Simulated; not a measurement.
## SnH5CN2Cl3 and SnH5CBr3N2: gaps of hybrid perovskites

Wanted: a short ladder of methods on each member of a series (SnH5CN2Cl3 and SnH5CBr3N2; hybrid perovskites).

Calculated with an electronic-structure code; PBE, HSE06 and G0W0, plane waves, PAW.

This is a report of a sequence of runs, with most program output left out.

The structure was built from a prototype and need not be the compound's stable phase.

## 1. Starting point

The cell holds 12 atoms: 1 C, 5 H, 2 N, 1 Sn and 3 Cl. Its edges and angles: a = 5.779 Å, b = 5.903 Å, c = 5.779 Å, α = 91.1°, β = 79.3°, γ = 88.9°.

The structure was relaxed with PBE-D3(BJ). The runs that relaxed it are not among those shown. The default PAW set here is soft_2. Its files were made with PBE.

## 2. SnH5CN2Cl3, CH(NH2)2SnCl3: PBE

The cheap functional maps the bands first; the places of the edges decide which points the dearer methods must see.

This step: DFT, PBE, plane waves, PAW.

File input.yaml:

```yaml
crystal:
  lattice:
    - [5.7534106094, 0.0565224382, 0.5406424778]
    - [0.0565224382, 5.90242698, -0.0568665485]
    - [0.5406424778, -0.0568665485, 5.7531585966]
  atoms:
    - { symbol: C, position: [-0.0191334501, 0.9431655685, 0.0184933553] }
    - { symbol: H, position: [-0.0739214706, 0.7735878585, 0.0726635793] }
    - { symbol: "N", position: [0.8811961059, 0.0386980002, 0.8576262367] }
    - { symbol: "N", position: [0.1416099037, 0.0379622342, 0.1189826655] }
    - { symbol: H, position: [0.7609904345, 0.9535642949, -0.2176228289] }
    - { symbol: H, position: [0.2163219181, 0.9521680437, 0.2390893465] }
    - { symbol: H, position: [0.9293553354, 0.1943144251, 0.7901437977] }
    - { symbol: H, position: [0.2096843313, 0.1934640174, 1.071221361] }
    - { symbol: Sn, position: [0.4858416495, 0.492158811, 0.5139655596] }
    - { symbol: Cl, position: [0.4401893673, 0.5023865847, -0.0302046197] }
    - { symbol: Cl, position: [0.4967408958, -0.068976636, 0.5034459874] }
    - { symbol: Cl, position: [0.0299730751, 0.5030263699, 0.5592068357] }
kpoints:
  mp_grid: { grid: [4, 4, 4] }
  band_path:
    path:
      - [[0.0, 0.0, 0.0], [0.5, 0.0, 0.0], [0.5, 0.5, 0.0], [0.0, 0.0, 0.0], [0.5, 0.5, 0.5], [0.5, 0.0, 0.0]]
      - [[0.5, 0.5, 0.0], [0.5, 0.5, 0.5]]
    npoints: 10
hamiltonian:
  xc: pbe
scf:
  occupations: { method: fermi_dirac, width: 0.02 }
  n_extra_bands: 8
output:
  eigenvalues: true
  write_density: true
  write_potential: true
  elf: true
  volumetric_format: npy
```

On the command line:

```sh
> dft run input.yaml --threads 3 --pin off --max-ram 92160MiB --backend cuda --events-out ev --progress --plain --runs-dir out --devices 1 --max-vram 13GiB  # rebuilt from the run's record
```

The job ended after 9.9 s (1 × NVIDIA H100 80GB HBM3 (shared by 6 runs) with 3 threads of AMD EPYC 7R13 (Zen 3), shared host; peak memory 1 GiB; 9.1 s of CPU time).

This step gave:

- filled bands: 27
- gap: 2.351 eV
- valence top at: R
- conduction bottom at: R
- least direct gap: 2.351 eV

The gap is direct, at (0.500, 0.500, 0.500).

The electronic bands at the labelled points (eV, zero at the top of the highest nominally filled band):

| point | band 24 | band 25 | band 26 | band 27 | band 28 | band 29 | band 30 | band 31 |
| --- | --- | --- | --- | --- | --- | --- | --- | --- |
| Γ | -2.15 | -2.07 | -2.04 | -1.63 | 3.37 | 4.46 | 5.16 | 5.54 |
| halfway | -2.18 | -2.06 | -1.95 | -1.50 | 3.37 | 4.08 | 4.92 | 5.23 |
| X | -2.15 | -2.04 | -1.87 | -1.16 | 3.10 | 3.35 | 4.90 | 5.27 |
| halfway | -2.16 | -1.95 | -1.85 | -0.91 | 2.93 | 3.37 | 3.95 | 4.91 |
| M | -2.18 | -1.94 | -1.78 | -0.44 | 2.73 | 2.85 | 3.39 | 4.79 |
| halfway | -2.21 | -1.98 | -1.90 | -1.27 | 3.37 | 3.89 | 4.12 | 4.97 |
| Γ | -2.15 | -2.07 | -2.04 | -1.63 | 3.37 | 4.46 | 5.16 | 5.54 |
| halfway | -2.04 | -1.95 | -1.86 | -1.00 | 3.33 | 3.46 | 3.86 | 4.56 |
| R | -1.94 | -1.84 | -1.76 | 0.00 | 2.35 | 2.58 | 2.92 | 3.35 |
| halfway | -2.02 | -1.92 | -1.72 | -0.73 | 2.79 | 3.32 | 3.71 | 4.16 |
| X | -2.15 | -2.04 | -1.87 | -1.16 | 3.10 | 3.35 | 4.90 | 5.27 |
| jump to M | -2.18 | -1.94 | -1.78 | -0.44 | 2.73 | 2.85 | 3.39 | 4.79 |
| halfway | -2.01 | -1.86 | -1.80 | -0.28 | 2.55 | 2.69 | 3.33 | 3.98 |
| R | -1.94 | -1.84 | -1.76 | 0.00 | 2.35 | 2.58 | 2.92 | 3.35 |

## 3. SnH5CN2Cl3, CH(NH2)2SnCl3: G0W0

G0W0 replaces the xc potential by the self-energy, built once from these orbitals. Only a window of levels is corrected, while the sums run over the empty bands that the input names.

This step: G0W0 on PBE, plane waves, PAW.

Changes to input.yaml since step 2:

```diff
@@ -20,7 +20,2 @@
   mp_grid: { grid: [4, 4, 4] }
-  band_path:
-    path:
-      - [[0.0, 0.0, 0.0], [0.5, 0.0, 0.0], [0.5, 0.5, 0.0], [0.0, 0.0, 0.0], [0.5, 0.5, 0.5], [0.5, 0.0, 0.0]]
-      - [[0.5, 0.5, 0.0], [0.5, 0.5, 0.5]]
-    npoints: 10
 hamiltonian:
@@ -28,9 +23,8 @@
 scf:
-  occupations: { method: fermi_dirac, width: 0.02 }
-  n_extra_bands: 8
-output:
-  eigenvalues: true
-  write_density: true
-  write_potential: true
-  elf: true
-  volumetric_format: npy
+  occupations: { method: fixed }
+gw:
+  n_empty_bands: 807
+  ecut_chi: 150.0
+  qp_bands: [v4, c4]
+  qp_kpoints: band_edges
+  screening: { model: contour_deformation }
```

Run time: 5.7 min. Hardware: 1 × NVIDIA H100 80GB HBM3 (shared by 6 runs) with 3 threads; peak memory 6.8 GiB; 10 min of CPU time.

This step gave:

```yaml
bands_summed: 834
rpa_eps_infinity_on_this_mesh_eigenvalues: 3.062, 3.550, 3.820
plane_waves_in_the_screening_matrix: 803
q_points_in_the_mesh: 64
g0w0_gap_on_the_mesh: 3.861 eV
k_of_the_valence_top: -0.5, -0.5, -0.5
k_of_the_conduction_bottom: -0.5, -0.5, -0.5
starting_gap_on_the_mesh: 2.351 eV
z_at_the_valence_top: 0.7777
z_at_the_conduction_bottom: 0.8009
least_direct_g0w0_gap_on_the_computed_points: 3.861 eV
```

The gap on the mesh goes from 2.35 eV to 3.86 eV, a correction of +1.51 eV. Between the two edge states, bare exchange in place of the xc potential would open the gap by 5.63 eV, and correlation takes back 4.12 eV.

## 4. SnH5CN2Cl3, CH(NH2)2SnCl3: HSE06

The screened hybrid is the usual rung above semilocal functionals: a quarter of exact exchange, cut off beyond a few ångström.

This step: DFT, HSE06, plane waves, PAW.

Changes to input.yaml since step 3:

```diff
@@ -20,11 +20,11 @@
   mp_grid: { grid: [4, 4, 4] }
+  band_path:
+    path: [[0.0, 0.0, 0.0], [0.5, 0.0, 0.0], [0.5, 0.5, 0.0], [0.5, 0.5, 0.5]]
+    npoints: 1
 hamiltonian:
-  xc: pbe
+  xc: hse06
 scf:
   occupations: { method: fixed }
-gw:
-  n_empty_bands: 807
-  ecut_chi: 150.0
-  qp_bands: [v4, c4]
-  qp_kpoints: band_edges
-  screening: { model: contour_deformation }
+  n_extra_bands: 8
+output:
+  eigenvalues: true
```

Wall time 46 s (1 × NVIDIA H100 80GB HBM3 (shared by 6 runs) with 3 threads); peak memory 1.8 GiB.

Numbers from this step:

```
gap                     : 3.071 eV
valence top at          : R
conduction bottom at    : R
least direct gap        : 3.071 eV
exact-exchange fraction : 0.25
```

The gap stands +0.72 eV against PBE.

## 5. SnH5CN2Cl3, CH(NH2)2SnCl3: PBE+SOC

The many-body steps leave out spin-orbit coupling, so its effect is taken from a two-component run, with twice the bands.

This step: DFT, PBE with spin-orbit coupling, plane waves, PAW.

Changes to input.yaml since step 4:

```diff
@@ -24,6 +24,9 @@
 hamiltonian:
-  xc: hse06
+  xc: pbe
 scf:
   occupations: { method: fixed }
-  n_extra_bands: 8
+  n_extra_bands: 16
+magnetization:
+  noncollinear: true
+  spin_orbit: true
 output:
```

Run time: 9.4 s. Hardware: 1 × NVIDIA H100 80GB HBM3 (shared by 6 runs) with 3 threads; peak memory 1 GiB.

This step gave:

| Property | Result |
| --- | --- |
| gap | 2.240 eV |
| valence top at | R |
| conduction bottom at | R |
| least direct gap | 2.240 eV |

The gap stands −0.11 eV against PBE.

## 6. SnH5CBr3N2, CH(NH2)2SnBr3: PBE

This step: DFT, PBE, plane waves, PAW.

File input.yaml:

```yaml
crystal:
  lattice:
    - [5.9650402997, 0.0139485565, 0.4905424432]
    - [0.0139485565, 5.9770895952, -0.0193469738]
    - [0.4905424432, -0.0193469738, 5.9655557176]
  atoms:
    - { symbol: C, position: [-0.0224595485, 0.9395827893, 0.0243059134] }
    - { symbol: H, position: [-0.0794076576, 0.7749073919, 0.086559174] }
    - { symbol: "N", position: [0.8798313547, 0.0279401068, 0.8647150535] }
    - { symbol: "N", position: [0.138742556, 0.0349695132, 0.1145529407] }
    - { symbol: H, position: [0.7573282442, 0.9427134544, -0.1998994836] }
    - { symbol: H, position: [0.2094024073, 0.9552630306, 0.2365187075] }
    - { symbol: H, position: [0.9273978723, 0.1788159711, 0.7913101401] }
    - { symbol: H, position: [0.207232286, 0.1868091371, 1.0627159899] }
    - { symbol: Sn, position: [0.4927506775, 0.4988571491, 0.5053532406] }
    - { symbol: Br, position: [0.4646301024, 0.5073658856, -0.0255486707] }
    - { symbol: Br, position: [0.4985847295, -0.03278435, 0.498851885] }
    - { symbol: Br, position: [0.0248636346, 0.5004252111, 0.5377023858] }
kpoints:
  mp_grid: { grid: [4, 4, 4] }
  band_path:
    path:
      - [[0.0, 0.0, 0.0], [0.5, 0.0, 0.0], [0.5, 0.5, 0.0], [0.0, 0.0, 0.0], [0.5, 0.5, 0.5], [0.5, 0.0, 0.0]]
      - [[0.5, 0.5, 0.0], [0.5, 0.5, 0.5]]
    npoints: 10
hamiltonian:
  xc: pbe
scf:
  occupations: { method: fermi_dirac, width: 0.02 }
  n_extra_bands: 8
output:
  eigenvalues: true
  write_density: true
  write_potential: true
  elf: true
  volumetric_format: npy
```

Wall time 11 s (1 × NVIDIA H100 80GB HBM3 (shared by 6 runs) with 3 threads); peak memory 1.1 GiB; 28 s of CPU time.

Numbers from this step:

| Item | Value |
| --- | --- |
| gap | 1.412 eV |
| valence top at | R |
| conduction bottom at | R |
| least direct gap | 1.412 eV |

The gap is direct, at (0.500, 0.500, 0.500).

The cell holds 12 atoms: 1 C, 5 H, 2 N, 1 Sn and 3 Br. Cell: a = 5.985 Å, b = 5.977 Å, c = 5.986 Å, α = 90.4°, β = 80.6°, γ = 89.7°.

The structure was relaxed with PBE-D3(BJ).

## 7. SnH5CBr3N2, CH(NH2)2SnBr3: G0W0

This step: G0W0 on PBE, plane waves, PAW.

Changes to input.yaml since step 6:

```diff
@@ -20,7 +20,2 @@
   mp_grid: { grid: [4, 4, 4] }
-  band_path:
-    path:
-      - [[0.0, 0.0, 0.0], [0.5, 0.0, 0.0], [0.5, 0.5, 0.0], [0.0, 0.0, 0.0], [0.5, 0.5, 0.5], [0.5, 0.0, 0.0]]
-      - [[0.5, 0.5, 0.0], [0.5, 0.5, 0.5]]
-    npoints: 10
 hamiltonian:
@@ -28,9 +23,8 @@
 scf:
-  occupations: { method: fermi_dirac, width: 0.02 }
-  n_extra_bands: 8
-output:
-  eigenvalues: true
-  write_density: true
-  write_potential: true
-  elf: true
-  volumetric_format: npy
+  occupations: { method: fixed }
+gw:
+  n_empty_bands: 881
+  ecut_chi: 150.0
+  qp_bands: [v4, c4]
+  qp_kpoints: band_edges
+  screening: { model: contour_deformation }
```

The job ended after 6.7 min (1 × NVIDIA H100 80GB HBM3 (shared by 6 runs) with 3 threads; peak memory 9 GiB).

This step gave:

- bands summed: 908
- RPA ε∞ on this mesh (eigenvalues): 4.542, 5.764, 6.053
- plane waves in the screening matrix: 873
- G0W0 gap on the mesh: 2.413 eV
- k of the valence top: -0.5, -0.5, -0.5
- k of the conduction bottom: -0.5, -0.5, -0.5
- starting gap on the mesh: 1.412 eV
- least direct G0W0 gap on the computed points: 2.413 eV

The gap on the mesh goes from 1.41 eV to 2.41 eV, a correction of +1.00 eV. Between the two edge states, bare exchange in place of the xc potential would open the gap by 4.77 eV, and correlation takes back 3.77 eV.

## 8. SnH5CBr3N2, CH(NH2)2SnBr3: HSE06

This step: DFT, HSE06, plane waves, PAW.

Changes to input.yaml since step 7:

```diff
@@ -20,11 +20,11 @@
   mp_grid: { grid: [4, 4, 4] }
+  band_path:
+    path: [[0.0, 0.0, 0.0], [0.5, 0.0, 0.0], [0.5, 0.5, 0.0], [0.5, 0.5, 0.5]]
+    npoints: 1
 hamiltonian:
-  xc: pbe
+  xc: hse06
 scf:
   occupations: { method: fixed }
-gw:
-  n_empty_bands: 881
-  ecut_chi: 150.0
-  qp_bands: [v4, c4]
-  qp_kpoints: band_edges
-  screening: { model: contour_deformation }
+  n_extra_bands: 8
+output:
+  eigenvalues: true
```

It took 45 s on 1 × NVIDIA H100 80GB HBM3 (shared by 6 runs) with 3 threads; peak memory 1.8 GiB; 75 s of CPU time.

This step gave:

```
gap                  : 1.957 eV
valence top at       : R
conduction bottom at : R
least direct gap     : 1.957 eV
```

The gap stands +0.55 eV against PBE.

## 9. SnH5CBr3N2, CH(NH2)2SnBr3: PBE+SOC

This step: DFT, PBE with spin-orbit coupling, plane waves, PAW.

Changes to input.yaml since step 8:

```diff
@@ -24,7 +24,14 @@
 hamiltonian:
-  xc: hse06
+  xc: pbe
 scf:
   occupations: { method: fixed }
-  n_extra_bands: 8
+  n_extra_bands: 16
+magnetization:
+  noncollinear: true
+  spin_orbit: true
 output:
   eigenvalues: true
+  write_density: true
+  write_potential: true
+  elf: true
+  volumetric_format: npy
```

Run time: 6.8 s. Hardware: 1 × NVIDIA H100 80GB HBM3 (shared by 6 runs) with 3 threads; peak memory 1.4 GiB; 11 s of CPU time.

This step gave:

| Property | Result |
| --- | --- |
| gap | 1.285 eV |
| valence top at | R |
| conduction bottom at | R |
| least direct gap | 1.285 eV |

The gap stands −0.13 eV against PBE.

## 10. The series together

Gaps in eV; G0W0 is the gap on the mesh, lowered by the amount that the mesh misses the start's edges, a rough step that assumes the same correction there; * marks bindings not settled in the k mesh.

| member | atoms | space group | PBE | HSE06 | spin-orbit change | G0W0 | exciton binding | GW time |
| --- | --- | --- | --- | --- | --- | --- | --- | --- |
| SnH5CN2Cl3, CH(NH2)2SnCl3 | 12 | P1 | 2.35 | 3.07 | −0.11 | 3.86 | - | 5.7 min |
| SnH5CBr3N2, CH(NH2)2SnBr3 | 12 | P1 | 1.41 | 1.96 | −0.13 | 2.41 | - | 6.7 min |

## 11. Summary of results

| Quantity | Value |
| --- | --- |
| SnH5CN2Cl3, CH(NH2)2SnCl3 | PBE 2.35, HSE06 3.07, G0W0 3.86 eV |
| SnH5CBr3N2, CH(NH2)2SnBr3 | PBE 1.41, HSE06 1.96, G0W0 2.41 eV |

What this shows: G0W0 lies +0.46 to +0.79 eV from HSE06 over the members. The G0W0 correction on the mesh lies between +1.00 and +1.51 eV, so a single rigid shift would not do. The structures are generated and relaxed with symmetry kept; the mixed members are model cells. Bands and cutoff are finite, so the gap is not at the basis limit. The miss can reach some tenths of an eV and take either sign; the mesh is an error of its own. The many-body steps are scalar-relativistic: spin-orbit coupling is not in them.

[Paths, hosts, dates, memory and timing lines, banners, echoed tables and standing remarks are left out of the program output.]

[Logs are printed without paths, hosts, clocks, repeated set-up lines and the standing remarks that a program may print on its own settings, such as how far it seeks lower states.]

[Runs of the session that timed out or met a known fault of the program may be left out.]

[Cells called generated may have been cut or substituted from an entry of the Crystallography Open Database or the Materials Project.]

[Hosts, paths, dates, database ids (printed as entryN), source tags and the programs' standing remarks are cut or masked in the printed files.]
